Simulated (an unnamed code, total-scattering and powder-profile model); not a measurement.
# SbPb2: what the settings do to G(r)

Space group I4/mmm (no. 139), a = 4.6940 Å, c = 16.6984 Å.

| site | atom | x | y | z |
| --- | --- | --- | --- | --- |
| 4c | Pb | 0 | 1/2 | 0 |
| 4e | Pb | 1/2 | 1/2 | 0.3295 |
| 4e | Sb | 1/2 | 1/2 | 0.1428 |

The structure is made up (other elements in a known structure type) and was relaxed with DFT (PBEsol) in that symmetry; it need not be stable.

G(r) = 4πr[ρ(r) − ρ₀] is calculated in real space: each pair gives a Gaussian of variance (Ui + Uj)(1 − δ₂/r² + Qbroad²r²) and weight bi bj/⟨b⟩², damped by exp(−(Qdamp r)²/2) and cut at Qmax. Base settings: neutron weights, Uiso Pb 0.0076, Sb 0.0098 Å², Qmax 25 Å⁻¹, Qdamp 0.006 Å⁻¹, Qbroad 0 Å⁻¹, δ₂ 2.5 Å², r up to 10.0 Å.

Maxima of clear prominence from the shortest distance on (24 at most), r in Å (G in Å⁻²): 3.34 (5.0), 3.68 (2.0), 4.25 (-0.3), 4.70 (1.3), 5.96 (4.5), 6.61 (-0.2), 7.50 (4.7), 8.95 (5.2).

Change: Qmax to 16.

Maxima: 3.33 (4.5), 4.23 (-0.1), 4.70 (1.2), 5.94 (4.2), 6.57 (-0.2), 7.49 (4.7), 8.95 (4.9). Against the base, the maximum nearest 3.34 Å goes from 5.0 to 4.5 Å⁻² (shells may merge or split there), the r.m.s. of G beyond 7.0 Å goes from 2.48 to 2.48, the largest change of G is +0.5 Å⁻², at 3.5 Å and the ripple well below the shortest distance goes from 0.00 to 0.05. Qmax sets the resolution: a lower cut widens all peaks alike and adds ripples of period 2π/Qmax.

Change: the radiation to x-rays.

Maxima: 3.34 (5.1), 3.68 (2.0), 4.25 (-0.3), 4.70 (1.3), 5.95 (4.4), 6.61 (-0.1), 7.49 (4.7), 8.95 (5.1). Against the base, the maximum nearest 3.34 Å goes from 5.0 to 5.1 Å⁻² (shells may merge or split there), the r.m.s. of G beyond 7.0 Å goes from 2.48 to 2.46 and the largest change of G is -0.1 Å⁻², at 6.0 Å. Distances stay, weights change with bi bj.

Change: Qdamp to 0.005.

Maxima: 3.34 (5.0), 3.68 (2.0), 4.25 (-0.3), 4.70 (1.3), 5.96 (4.5), 6.61 (-0.2), 7.50 (4.7), 8.95 (5.2). Against the base, the maximum nearest 3.34 Å goes from 5.0 to 5.0 Å⁻² (shells may merge or split there), the r.m.s. of G beyond 7.0 Å goes from 2.48 to 2.48 and the largest change of G is +0.0 Å⁻², at 8.9 Å. Qdamp scales G by exp(−(Qdamp r)²/2), so it lowers the near peaks least.

Change: δ₂ to 0.

Maxima: 3.34 (4.3), 4.25 (-0.4), 4.70 (1.1), 5.95 (4.3), 6.61 (-0.2), 7.50 (4.7), 8.95 (5.1). Against the base, the maximum nearest 3.34 Å goes from 5.0 to 4.3 Å⁻² (shells may merge or split there), the r.m.s. of G beyond 7.0 Å goes from 2.48 to 2.45 and the largest change of G is -0.6 Å⁻², at 3.4 Å. δ₂ narrows mostly the nearest peaks, as correlated motion does.

**Question.** One more setting was changed from the base, and the maxima became 3.38 (3.7), 4.70 (0.7), 5.92 (4.0), 6.63 (-0.1), 7.51 (4.1), 8.94 (4.4). Which, and how?

Against the base, the maximum nearest 3.34 Å goes from 5.0 to 3.7 Å⁻² (shells may merge or split there), the r.m.s. of G beyond 7.0 Å goes from 2.48 to 2.39, the largest change of G is +1.4 Å⁻², at 3.5 Å and the ripple well below the shortest distance goes from 0.00 to 0.13. The change: Qmax to 12. Qmax sets the resolution: a lower cut widens all peaks alike and adds ripples of period 2π/Qmax.

Measured cost of a run of the study that this comes from (unnamed code, cell relaxation, PBEsol, SbPb2, 6 atoms, k-mesh 8×8×8, cutoff 420 eV): 11 s on 4 threads of AMD EPYC 9B45 (Zen 5), shared host.

[A formula made up here can match a known compound.]
